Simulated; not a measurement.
Entries from a set of simulations; values are calculated unless marked as measured.

### MgCl2 (102 atoms) in the fluid state

The cell holds 102 atoms: 34 Mg and 68 Cl. Cell: a = 14.843 Å, b = 14.843 Å, c = 14.843 Å, α = 90.0°, β = 90.0°, γ = 90.0°. 102 atoms (34 Mg, 68 Cl) packed at random in a cube at 1.64 g/cm^3 and pushed apart as soft spheres, cations and anions kept from their own kind; a start for melting by ab initio MD, not an equilibrated structure. The density is the measured one of the melt at 1100 K (1.6438 g/cm^3).

| Quantity | Value |
| --- | --- |
| method | Kohn-Sham DFT, PBE+D3(BJ), PAW (set soft_2), plane waves (and 1 further level or step) |
| program | unnamed code |
| settings of one run | cutoff 420 eV, 1×1×1 k-mesh, Fermi-Dirac occupations, smearing width 0.095 eV, threads 32, repeats 1×1×1 |
| cost | 6 runs, 21 min in all on 1 × NVIDIA GB200 with 32 threads of Arm Neoverse V2, shared host (the runs of this entry) |
| notes | One k-point samples the zone, so gaps and level spacings can miss the band edges. The program’s warnings: xc potential rough in thin density. Liquid at 1100 K: the slope of the later half of the mean square displacement gives diffusion coefficients of about 5.0e-5 cm²/s (Cl) and 4.1e-5 cm²/s (Mg); over so short a run these are rough. The highest filled and lowest empty levels differ by 3.02 eV (at Γ alone); a semilocal functional tends to put such gaps too low. In a disordered cell it changes from sample to sample and from frame to frame. The pressure of a single frame lacks the kinetic term, about 0.47 GPa here. |
| mean temperature, second half (liquid at 1100 K) | 1080 K |
| temperature swing, second half (liquid at 1100 K) | 84.77 K |
| mean pressure, second half (liquid at 1100 K) | -0.1623 GPa |
| slope of the conserved energy against time, by least squares (liquid at 1100 K) | 0.0027 meV/atom/ps |
| free energy per atom | -1362.6814 eV/atom |
| pressure | -0.554 GPa |
| r.m.s. force component | 0.6913 eV/Å |
| spacing of highest filled and lowest empty level | 3.018 eV |
| wall time of the 6 DFT runs | 21 min |

Melting at 1650 K: by the end of the lags followed (0.39 ps), the least mobile element has a mean square displacement of 2.5 Å², too little over such short lags to show that the memory of the start is lost. Liquid at 1100 K: by the end of the lags followed (2.24 ps), the least mobile element has a mean square displacement of 7.1 Å², still rising in step with time, as in a fluid.

[Hosts, paths, dates, database ids (printed as entryN), source tags and the programs' standing remarks are cut or masked in the printed files.]
